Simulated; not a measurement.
## BePd3C (built on the sites of a database entry of CaPd3C), mode at Γ of 107.6i cm⁻¹, pattern of space group no. 160: energy from the parent against largest atomic shift, fitted and tested on a withheld row

System: BePd3C (built on the sites of a database entry of CaPd3C), mode at Γ of 107.6i cm⁻¹, pattern of space group no. 160, 1 Be, 3 Pd and 1 C in the cell. Cell as run: a = 4.016, b = 4.016, c = 4.016 Å, angles 90.0, 90.0, 90.0°, 5 atoms. From the study “BePd3C (built on the sites of a database entry of CaPd3C): following an unstable mode”.

Method: DFT PBEsol, scalar-relativistic, plane waves, PAW. Settings shared by all rows: cutoff 420 eV, Methfessel-Paxton occupations, smearing width 0.2 eV. Of the 6 patterns followed to their end from this parent, this one ends 8.26 meV/atom above the lowest, P2_1/m. Another end point lies within 1 meV/atom; how such a difference moves with mesh and cutoff was not tested. Each path keeps the symmetry of its pattern, so a lower phase may lie along a pattern not tried. A phonon run warned that its eigensolver left some bands unconverged in a pass. The starting cell was built on a prototype and not taken from a measurement, so the phase need not exist.

Computed values, one withheld:

| largest atomic shift (Å) | energy from the parent (meV/atom) |
| --- | --- |
| 0 | 0.00 |
| 0.04 | -0.07 |
| 0.08 | -0.28 |
| 0.14 | -0.81 |
| 0.22 | ? |
| 0.32 | -2.35 |
| 0.45 | -0.20 |
| 0.6 | 12.11 |

What energy from the parent should the row at largest atomic shift = 0.22 Å hold? Fit a suitable law to the other rows.

**Law.** Measured from the parent, where it is zero, the energy is expanded in even powers of the amplitude, as for a mode whose two signs are alike. In symbols, E = c2 u² + c4 u⁴ + c6 u⁶, with energy from the parent in meV/atom.

**Fit.** Least squares on 6 rows gives c2 = -45.4242, c4 = 219.238 and c6 = 1.0584.

| largest atomic shift (Å) | computed | fit | computed − fit |
| --- | --- | --- | --- |
| 0.04 | -0.07 | -0.072 | 0.002 |
| 0.08 | -0.28 | -0.282 | 0.002 |
| 0.14 | -0.81 | -0.806 | -0.004 |
| 0.32 | -2.35 | -2.351 | 0.001 |
| 0.45 | -0.20 | -0.199 | -0.001 |
| 0.6 | 12.11 | 12.110 | 0.000 |

The quadratic term is negative, so the parent is unstable along this mode; the fit's minimum lies at u = 0.322 Å, 2.35 meV/atom down.

**Prediction.** At largest atomic shift = 0.22 Å the law predicts -1.685 meV/atom. The computed value is -1.69 meV/atom, within one unit of its last digit of the prediction. The row lies between fitted rows, so this is an interpolation. The miss is of the size of the rounding of the printed values.

Measured cost of this study's runs, whether or not they are used above (PBEsol, BePd3C, cutoff 420 eV), all on 4 threads of Arm Neoverse V1, shared host:

| run | atoms | k-mesh | q-mesh | runs | wall time |
| --- | --- | --- | --- | --- | --- |
| SCF | 5 | 6×6×6 | – | 1 | 1.3 s |
| cell relaxation | 5 | 6×6×6 | – | 1 | 3.1 s |
| cell relaxation | 5 | 10×10×10 | – | 2 | 6.5 to 58 s each |
| cell relaxation | 5 | 12×12×12 | – | 2 | 6 s to 1.9 min each |
| DFPT phonons | 5 | 12×12×12 | – | 1 | 2 min |
| DFPT phonons | 5 | 12×12×12 | 4×4×4 | 1 | 61 min |
| SCF | 10 | 10×10×6 | – | 23 | 11 to 45 s each |
| cell relaxation | 10 | 10×10×6 | – | 3 | 2.8 to 15 min each |
| SCF | 5 | 12×12×12 | – | 16 | 2.6 to 11 s each |
| DFPT phonons | 5 | 10×10×10 | – | 1 | 2.9 min |

[Hosts, paths, dates, database ids (printed as entryN), source tags and the programs' standing remarks are cut or masked in the printed files.]
